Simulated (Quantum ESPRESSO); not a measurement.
# ZnH2 (invented, CdI2 type): band edges, effective masses and transport, part 4 of 6

Aim: where do the bands of ZnH2 (invented, CdI2 type) have their extrema, how heavy are electrons and holes, and what Seebeck coefficient follows?

Quantum ESPRESSO 7.5; DFT PBEsol, scalar-relativistic, plane waves, GBRV ultrasoft pseudopotentials.

So far, gap on the ground-state mesh (eV): step 2 (a first look on a coarse mesh) 1.67; step 3 (relaxing the structure) 1.72. The relaxed cell has a = 2.739, c = 4.262 Å (conventional setting).

### 5. Bands over the whole zone

Transport needs the bands over the whole zone. They are solved at fixed density on 18×18×10 points, with empty bands.

The input, nscf.in:

```
 &control
  verbosity = 'high'
    calculation='nscf',
    prefix='x',
    outdir='./tmp',
    pseudo_dir='./pseudo',
 /
 &system
  nbnd = 20
    ibrav=0,
    nat=3,
    ntyp=2,
    ecutwfc=45.0,
    ecutrho=270.0,
    occupations='fixed',
 /
 &electrons
  diago_full_acc = .true.
  diago_thr_init = 1.0d-9
    conv_thr=1.0d-12,
    mixing_beta=0.7,
    electron_maxstep=100,
 /
ATOMIC_SPECIES
 Zn     65.3800  Zn.upf
 H       1.0080  H.upf
CELL_PARAMETERS angstrom
     2.738822205    0.000000000    0.000000000
    -1.369411103    2.371889606    0.000000000
     0.000000000    0.000000000    4.262202540
ATOMIC_POSITIONS crystal
 Zn     0.000000000   0.000000000   0.000000000
 H      0.333333333   0.666666667   0.231082418
 H      0.666666667   0.333333333   0.768917582
K_POINTS automatic
 18 18 10 0 0 0
```

Started as:

```bash
OMP_NUM_THREADS=1 mpirun -n 4 pw.x -nk 4 -in nscf.in > nscf.out
```

Log:

```text
[banner, memory and clock lines left out]
Program PWSCF v.7.5

     Atomic positions and unit cell read from directory:
     ./tmp/x.save/

     Message from routine setup:
     using ibrav=0 with symmetry is DISCOURAGED, use correct ibrav instead

     G-vector sticks info

     bravais-lattice index     =            0
     lattice parameter (alat)  =       5.1756  a.u.
     unit-cell volume          =     186.8482 (a.u.)^3
     number of atoms/cell      =            3
     number of atomic types    =            2
     number of electrons       =        22.00
     number of Kohn-Sham states=           20
     kinetic-energy cutoff     =      45.0000  Ry
     charge density cutoff     =     270.0000  Ry
     Exchange-correlation= SLA  PW   PSX  PSC
                           (   1   4  10   8   0   0   0)

     celldm(1)=   5.175624  celldm(2)=   0.000000  celldm(3)=   0.000000
     celldm(4)=   0.000000  celldm(5)=   0.000000  celldm(6)=   0.000000

     crystal axes: (cart. coord. in units of alat)
               a(1) = (   1.000000   0.000000   0.000000 )
               a(2) = (  -0.500000   0.866025   0.000000 )
               a(3) = (   0.000000   0.000000   1.556217 )

     reciprocal axes: (cart. coord. in units 2 pi/alat)
               b(1) = (  1.000000  0.577350 -0.000000 )
               b(2) = (  0.000000  1.154701  0.000000 )
               b(3) = (  0.000000 -0.000000  0.642584 )

     PseudoPot. # 1 for Zn read from file:
     ./pseudo/Zn.upf
     Pseudo is Ultrasoft, Zval = 20.0
     Using radial grid of  943 points,  6 beta functions with:
                l(1) =   0
                l(2) =   0
                l(3) =   1
                l(4) =   1
                l(5) =   2
                l(6) =   2
     Q(r) pseudized with  8 coefficients,  rinner =    1.100   1.100   1.100
                                                       1.100   1.100

     PseudoPot. # 2 for H  read from file:
     ./pseudo/H.upf
     Pseudo is Ultrasoft, Zval =  1.0
     Using radial grid of  615 points,  2 beta functions with:
                l(1) =   0
                l(2) =   0
     Q(r) pseudized with  8 coefficients,  rinner =    0.700

     atomic species   valence    mass     pseudopotential
     Zn               20.00    65.38000     Zn( 1.00)
     H                 1.00     1.00800     H ( 1.00)

     12 Sym. Ops., with inversion, found

   Cartesian axes

     site n.     atom                  positions (alat units)
         1        Zn     tau(   1) = (   0.0000000   0.0000000   0.0000000  )
         2        H      tau(   2) = (  -0.0000000   0.5773503   0.3596145  )
         3        H      tau(   3) = (   0.5000000   0.2886751   1.1966029  )

   Crystallographic axes

     site n.     atom                  positions (cryst. coord.)
         1        Zn     tau(   1) = (  0.0000000  0.0000000  0.0000000  )
         2        H      tau(   2) = (  0.3333333  0.6666667  0.2310824  )
         3        H      tau(   3) = (  0.6666667  0.3333333  0.7689176  )

     number of k points=   330
                       cart. coord. in units 2pi/alat
        k(    1) = (   0.0000000   0.0000000   0.0000000), wk =   0.0006173
        k(    2) = (   0.0000000   0.0000000   0.0642584), wk =   0.0012346
        k(    3) = (   0.0000000   0.0000000   0.1285168), wk =   0.0012346
        k(    4) = (   0.0000000   0.0000000   0.1927751), wk =   0.0012346
        k(    5) = (   0.0000000   0.0000000   0.2570335), wk =   0.0012346
        k(    6) = (   0.0000000   0.0000000  -0.3212919), wk =   0.0006173
        [...]

                       cryst. coord.
        k(    1) = (   0.0000000   0.0000000   0.0000000), wk =   0.0006173
        k(    2) = (   0.0000000   0.0000000   0.1000000), wk =   0.0012346
        k(    3) = (   0.0000000   0.0000000   0.2000000), wk =   0.0012346
        k(    4) = (   0.0000000   0.0000000   0.3000000), wk =   0.0012346
        k(    5) = (   0.0000000   0.0000000   0.4000000), wk =   0.0012346
        k(    6) = (   0.0000000   0.0000000  -0.5000000), wk =   0.0006173
        [...]

     Dense  grid:    14053 G-vectors     FFT dimensions: (  27,  27,  45)

     Smooth grid:     7571 G-vectors     FFT dimensions: (  24,  24,  36)

     Dynamical RAM for                 wfc:       0.29 MB

     Dynamical RAM for     wfc (w. buffer):       0.29 MB

     Dynamical RAM for           str. fact:       0.43 MB

     Dynamical RAM for           local pot:       0.00 MB

     Dynamical RAM for          nlocal pot:       0.32 MB

     Dynamical RAM for                qrad:       2.64 MB

     Dynamical RAM for          rho,v,vnew:       1.39 MB

     Dynamical RAM for           G-vectors:       0.86 MB

     Dynamical RAM for          h,s,v(r/c):       0.07 MB

     Dynamical RAM for          <psi|beta>:       0.01 MB

     Dynamical RAM for                 psi:       0.58 MB

     Dynamical RAM for                hpsi:       0.58 MB

     Dynamical RAM for                spsi:       0.58 MB

     Dynamical RAM for      wfcinit/wfcrot:       0.59 MB

     Dynamical RAM for           addusdens:      10.24 MB

     The potential is recalculated from file :
     ./tmp/x.save/charge-density

     Starting wfcs are   15 randomized atomic wfcs +    5 random wfcs

     Band Structure Calculation
     Davidson diagonalization with overlap

     Computing kpt #:     1  of    83 on this pool

     Computing kpt #:     2  of    83 on this pool

     Computing kpt #:     3  of    83 on this pool

     Computing kpt #:     4  of    83 on this pool

     Computing kpt #:     5  of    83 on this pool

     Computing kpt #:     6  of    83 on this pool

     Computing kpt #:     7  of    83 on this pool

     Computing kpt #:     8  of    83 on this pool

     Computing kpt #:     9  of    83 on this pool

     Computing kpt #:    10  of    83 on this pool

     Computing kpt #:    11  of    83 on this pool

     Computing kpt #:    12  of    83 on this pool

     Computing kpt #:    13  of    83 on this pool

     Computing kpt #:    14  of    83 on this pool

     Computing kpt #:    15  of    83 on this pool

     Computing kpt #:    16  of    83 on this pool

[...]
Computing kpt #:    76  of    83 on this pool

     Computing kpt #:    77  of    83 on this pool

     Computing kpt #:    78  of    83 on this pool

     Computing kpt #:    79  of    83 on this pool

     Computing kpt #:    80  of    83 on this pool

     Computing kpt #:    81  of    83 on this pool

     Computing kpt #:    82  of    83 on this pool

     Computing kpt #:    83  of    83 on this pool

     ethr =  1.00E-09,  avg # of iterations = 18.6

     End of band structure calculation

          k = 0.0000 0.0000 0.0000 (   965 PWs)   bands (ev):

  -119.3555 -73.6848 -73.6707 -73.6707  -4.3390  -0.8655  -0.8425  -0.8425
    -0.3763  -0.3763   2.5305   9.8202  19.5466  20.8948  23.3785  23.3785
    25.4044  25.4044  29.9430  30.5436

          k = 0.0000 0.0000 0.0643 (   965 PWs)   bands (ev):

  -119.3555 -73.6848 -73.6707 -73.6707  -4.3010  -0.8539  -0.8424  -0.8424
    -0.3767  -0.3767   2.3101  10.1983  19.5409  20.7973  23.4187  23.4187
    25.4532  25.4532  28.4207  30.7424

          k = 0.0000 0.0000 0.1285 (   959 PWs)   bands (ev):

  -119.3555 -73.6847 -73.6707 -73.6707  -4.1966  -0.8422  -0.8422  -0.8166
    -0.3774  -0.3774   1.7769  11.2051  19.4047  20.5928  23.5281  23.5281
    25.5927  25.5927  26.5432  29.9444

          k = 0.0000 0.0000 0.1928 (   965 PWs)   bands (ev):

  -119.3555 -73.6847 -73.6707 -73.6707  -4.0560  -0.8420  -0.8420  -0.7469
    -0.3783  -0.3783   1.1604  12.6119  18.7766  20.5602  23.6736  23.6736
    24.9119  25.7965  25.7965  29.3013

     [... levels at further points cut ...]
          k =-0.2778 0.5453-0.2570 (   948 PWs)   bands (ev):

  -119.3535 -73.6869 -73.6831 -73.6822  -1.5489  -1.2449  -0.8637  -0.6779
    -0.4104   3.5934   4.9834   8.4241  10.5441  11.6323  12.8064  22.0536
    23.3596  25.7558  27.0701  28.5726

     highest occupied, lowest unoccupied level (ev):     5.8026    7.5273

     XML data file, pseudopotentials, collected wavefunctions
```

Elapsed: 11 s, on 4 MPI ranks of Intel Xeon Platinum 8375C at 2.90GHz (Ice Lake), shared host; peak memory 0.08 GiB.

Numbers from this step:

```yaml
gap_on_the_band_mesh: 1.725 eV
```

### 6. Bands along a path

Eigenvalues along a path through the zone show the dispersion between the points of the mesh.

A path through the symmetry points, for the eye.

bands.in, as its differences from nscf.in of step 5:

```diff
@@ -2,3 +2,3 @@
   verbosity = 'high'
-    calculation='nscf',
+    calculation='bands',
     prefix='x',
@@ -34,3 +34,12 @@
  H      0.666666667   0.333333333   0.768917582
-K_POINTS automatic
- 18 18 10 0 0 0
+K_POINTS crystal
+ 75
+   0.000000000  0.000000000  0.000000000 1
+   0.062500000  0.000000000  0.000000000 1
+   0.125000000  0.000000000  0.000000000 1
+   0.187500000  0.000000000  0.000000000 1
+   0.250000000  0.000000000  0.000000000 1
+   0.312500000  0.000000000  0.000000000 1
+   0.375000000  0.000000000  0.000000000 1
+   0.437500000  0.000000000  0.000000000 1
+      [... 67 more points cut here ...]
```

Started as:

```bash
OMP_NUM_THREADS=1 mpirun -n 4 pw.x -nk 4 -in bands.in > bands.out
```

Log:

```text
[banner, memory and clock lines left out]
Program PWSCF v.7.5

     Atomic positions and unit cell read from directory:
     ./tmp/x.save/

     Message from routine setup:
     using ibrav=0 with symmetry is DISCOURAGED, use correct ibrav instead

     G-vector sticks info

     bravais-lattice index     =            0
     lattice parameter (alat)  =       5.1756  a.u.
     unit-cell volume          =     186.8482 (a.u.)^3
     number of atoms/cell      =            3
     number of atomic types    =            2
     number of electrons       =        22.00
     number of Kohn-Sham states=           20
     kinetic-energy cutoff     =      45.0000  Ry
     charge density cutoff     =     270.0000  Ry
     Exchange-correlation= SLA  PW   PSX  PSC
                           (   1   4  10   8   0   0   0)

     celldm(1)=   5.175624  celldm(2)=   0.000000  celldm(3)=   0.000000
     celldm(4)=   0.000000  celldm(5)=   0.000000  celldm(6)=   0.000000

     crystal axes: (cart. coord. in units of alat)
               a(1) = (   1.000000   0.000000   0.000000 )
               a(2) = (  -0.500000   0.866025   0.000000 )
               a(3) = (   0.000000   0.000000   1.556217 )

     reciprocal axes: (cart. coord. in units 2 pi/alat)
               b(1) = (  1.000000  0.577350 -0.000000 )
               b(2) = (  0.000000  1.154701  0.000000 )
               b(3) = (  0.000000 -0.000000  0.642584 )

     PseudoPot. # 1 for Zn read from file:
     ./pseudo/Zn.upf
     Pseudo is Ultrasoft, Zval = 20.0
     Using radial grid of  943 points,  6 beta functions with:
                l(1) =   0
                l(2) =   0
                l(3) =   1
                l(4) =   1
                l(5) =   2
                l(6) =   2
     Q(r) pseudized with  8 coefficients,  rinner =    1.100   1.100   1.100
                                                       1.100   1.100

     PseudoPot. # 2 for H  read from file:
     ./pseudo/H.upf
     Pseudo is Ultrasoft, Zval =  1.0
     Using radial grid of  615 points,  2 beta functions with:
                l(1) =   0
                l(2) =   0
     Q(r) pseudized with  8 coefficients,  rinner =    0.700

     atomic species   valence    mass     pseudopotential
     Zn               20.00    65.38000     Zn( 1.00)
     H                 1.00     1.00800     H ( 1.00)

     12 Sym. Ops., with inversion, found

   Cartesian axes

     site n.     atom                  positions (alat units)
         1        Zn     tau(   1) = (   0.0000000   0.0000000   0.0000000  )
         2        H      tau(   2) = (  -0.0000000   0.5773503   0.3596145  )
         3        H      tau(   3) = (   0.5000000   0.2886751   1.1966029  )

   Crystallographic axes

     site n.     atom                  positions (cryst. coord.)
         1        Zn     tau(   1) = (  0.0000000  0.0000000  0.0000000  )
         2        H      tau(   2) = (  0.3333333  0.6666667  0.2310824  )
         3        H      tau(   3) = (  0.6666667  0.3333333  0.7689176  )

     number of k points=    75
                       cart. coord. in units 2pi/alat
        k(    1) = (   0.0000000   0.0000000   0.0000000), wk =   0.0266667
        k(    2) = (   0.0625000   0.0360844   0.0000000), wk =   0.0266667
        k(    3) = (   0.1250000   0.0721688   0.0000000), wk =   0.0266667
        k(    4) = (   0.1875000   0.1082532   0.0000000), wk =   0.0266667
        k(    5) = (   0.2500000   0.1443376   0.0000000), wk =   0.0266667
        k(    6) = (   0.3125000   0.1804220   0.0000000), wk =   0.0266667
        [...]

                       cryst. coord.
        k(    1) = (   0.0000000   0.0000000   0.0000000), wk =   0.0266667
        k(    2) = (   0.0625000   0.0000000   0.0000000), wk =   0.0266667
        k(    3) = (   0.1250000   0.0000000   0.0000000), wk =   0.0266667
        k(    4) = (   0.1875000   0.0000000   0.0000000), wk =   0.0266667
        k(    5) = (   0.2500000   0.0000000   0.0000000), wk =   0.0266667
        k(    6) = (   0.3125000   0.0000000   0.0000000), wk =   0.0266667
        [...]

     Dense  grid:    14053 G-vectors     FFT dimensions: (  27,  27,  45)

     Smooth grid:     7571 G-vectors     FFT dimensions: (  24,  24,  36)

     Dynamical RAM for                 wfc:       0.29 MB

     Dynamical RAM for     wfc (w. buffer):       0.29 MB

     Dynamical RAM for           str. fact:       0.43 MB

     Dynamical RAM for           local pot:       0.00 MB

     Dynamical RAM for          nlocal pot:       0.32 MB

     Dynamical RAM for                qrad:       2.64 MB

     Dynamical RAM for          rho,v,vnew:       1.39 MB

     Dynamical RAM for           G-vectors:       0.86 MB

     Dynamical RAM for          h,s,v(r/c):       0.07 MB

     Dynamical RAM for          <psi|beta>:       0.01 MB

     Dynamical RAM for                 psi:       0.58 MB

     Dynamical RAM for                hpsi:       0.58 MB

     Dynamical RAM for                spsi:       0.58 MB

     Dynamical RAM for      wfcinit/wfcrot:       0.59 MB

     Dynamical RAM for           addusdens:      10.24 MB

     The potential is recalculated from file :
     ./tmp/x.save/charge-density

     Starting wfcs are   15 randomized atomic wfcs +    5 random wfcs

     Band Structure Calculation
     Davidson diagonalization with overlap

     Computing kpt #:     1  of    19 on this pool

     Computing kpt #:     2  of    19 on this pool

     Computing kpt #:     3  of    19 on this pool

     Computing kpt #:     4  of    19 on this pool

     Computing kpt #:     5  of    19 on this pool

     Computing kpt #:     6  of    19 on this pool

     Computing kpt #:     7  of    19 on this pool

     Computing kpt #:     8  of    19 on this pool

     Computing kpt #:     9  of    19 on this pool

     Computing kpt #:    10  of    19 on this pool

     Computing kpt #:    11  of    19 on this pool

     Computing kpt #:    12  of    19 on this pool

     Computing kpt #:    13  of    19 on this pool

     Computing kpt #:    14  of    19 on this pool

     Computing kpt #:    15  of    19 on this pool

     Computing kpt #:    16  of    19 on this pool

     Computing kpt #:    17  of    19 on this pool

     Computing kpt #:    18  of    19 on this pool

     Computing kpt #:    19  of    19 on this pool

     ethr =  1.00E-09,  avg # of iterations = 20.0

     End of band structure calculation

          k = 0.0000 0.0000 0.0000 (   965 PWs)   bands (ev):

  -119.3555 -73.6848 -73.6707 -73.6707  -4.3390  -0.8655  -0.8425  -0.8425
    -0.3763  -0.3763   2.5305   9.8202  19.5466  20.8948  23.3785  23.3785
    25.4044  25.4044  29.9430  30.5436

          k = 0.0625 0.0361 0.0000 (   965 PWs)   bands (ev):

  -119.3554 -73.6847 -73.6715 -73.6709  -4.2354  -0.8736  -0.8492  -0.8177
    -0.4390  -0.3808   2.6935   9.9038  18.9586  20.0985  22.4577  22.9370
    26.4538  26.7584  29.4970  30.1408

          k = 0.1250 0.0722 0.0000 (   963 PWs)   bands (ev):

  -119.3552 -73.6845 -73.6737 -73.6714  -3.9286  -0.9664  -0.8044  -0.7465
    -0.5767  -0.3933   3.1351  10.1557  17.1274  18.8814  21.0888  22.6194
    26.9951  28.0832  28.9875  29.7975

          k = 0.1875 0.1083 0.0000 (   959 PWs)   bands (ev):

  -119.3549 -73.6841 -73.6770 -73.6723  -3.4351  -1.1045  -0.7531  -0.6956
    -0.6387  -0.4111   3.7651  10.5780  14.8228  17.7298  19.8169  22.1292
    25.1468  27.2880  28.6625  30.3409

     [... levels at further points cut ...]
          k = 0.3333 0.5774 0.0000 (   954 PWs)   bands (ev):

  -119.3535 -73.6852 -73.6852 -73.6822  -1.3971  -1.3971  -0.7588  -0.7588
    -0.4523   4.1535   4.1535   7.5273  13.3772  13.3772  14.3234  17.8408
    17.8408  19.8930  32.1709  32.1709

     XML data file, pseudopotentials, collected wavefunctions
```

Run time: 4 s. Hardware: 4 MPI ranks; peak memory 0.08 GiB; 15 s of CPU time.

The electronic bands at the labelled points (eV, zero at the Fermi or highest occupied level of the dense run; v1 is the highest filled band, c1 the lowest empty one):

| point | v2 | v1 | c1 | c2 | c3 | c4 |
| --- | --- | --- | --- | --- | --- | --- |
| Γ | -6.18 | -3.27 | 4.02 | 13.74 | 15.09 | 17.58 |
| halfway | -6.23 | -1.31 | 5.37 | 6.79 | 10.69 | 12.92 |
| M | -4.65 | -1.39 | 4.31 | 5.40 | 9.27 | 10.82 |
| halfway | -3.58 | -1.20 | 3.52 | 6.09 | 7.85 | 9.70 |
| K | -1.65 | -1.65 | 1.73 | 7.58 | 7.58 | 8.52 |
| halfway | -6.07 | -0.83 | 5.82 | 7.11 | 7.25 | 12.70 |
| Γ | -6.18 | -3.27 | 4.02 | 13.74 | 15.09 | 17.58 |
| halfway | -6.18 | -4.34 | 6.07 | 13.37 | 14.74 | 17.80 |
| A | -6.18 | -5.37 | 9.86 | 10.46 | 15.02 | 17.60 |
| halfway | -6.21 | -3.14 | 6.83 | 8.65 | 12.19 | 13.43 |
| L | -4.24 | -1.02 | 2.76 | 2.99 | 11.29 | 12.44 |
| halfway | -3.20 | -0.87 | 2.90 | 3.67 | 7.02 | 9.53 |
| H | -1.34 | -1.34 | 2.49 | 5.45 | 5.45 | 5.67 |
| halfway | -5.92 | -2.60 | 6.84 | 7.31 | 10.00 | 12.37 |
| A | -6.18 | -5.37 | 9.86 | 10.46 | 15.02 | 17.60 |
| jump to L | -4.24 | -1.02 | 2.76 | 2.99 | 11.29 | 12.44 |
| halfway | -4.45 | -1.22 | 3.34 | 4.14 | 10.68 | 11.04 |
| M | -4.65 | -1.39 | 4.31 | 5.40 | 9.27 | 10.82 |
| jump to H | -1.34 | -1.34 | 2.49 | 5.45 | 5.45 | 5.67 |
| halfway | -1.50 | -1.50 | 2.04 | 6.31 | 6.31 | 6.94 |
| K | -1.65 | -1.65 | 1.73 | 7.58 | 7.58 | 8.52 |

The electronic bands as a text plot (rows in eV, shown from -6.2 to 5.7 only):

```
    5.4 |   +   ++     +                +     ++  +         +
    4.9 |  + +          + ++           +      +            +
    4.4 | +     ++          +  +                ++          +
    3.9 |+    ++  +          ++          +   +   +        ++
    3.4 |              +                +   +            ++
    2.9 |          +                      ++++  +        +
    2.4 |           + +                  +    ++             +
    1.9 |            +                                        +++
    1.5 |
    1.0 |
    0.5 |
    0.0 |              **
   -0.5 |    **       *                         **
   -1.0 |      *   **    *               ******          **
   -1.5 |   *   ***  *    **            *      *  *        ******
   -2.0 |  *                                  *
   -2.5 | *         *       *          *        *  *
   -3.0 |*         *  *      *        *      *
   -3.5 |                     **            *       *
   -4.0 |         *                  *    **     *
   -4.5 |       **     *        *   *    *           **  ****
   -5.0 |      *                 * *              *    *
   -5.5 |               *         *     *               *
   -6.0 |******          ***************           ******
         Γ      M    K        Γ   A       L    H       A|L M|H  K
```

On this path the gap is indirect, 1.74 eV, with the valence top between K and Γ and the conduction bottom at K. The least direct gap is 2.92 eV.

[end of part 4 of 6]

[Launcher and loader lines and one remark on files are left out of these logs.]

[Logs are printed without paths, hosts, clocks, repeated set-up lines and the standing remarks that a program may print on its own settings, such as how far it seeks lower states.]

[Hosts, paths, dates, database ids (printed as entryN), source tags and the programs' standing remarks are cut or masked in the printed files.]
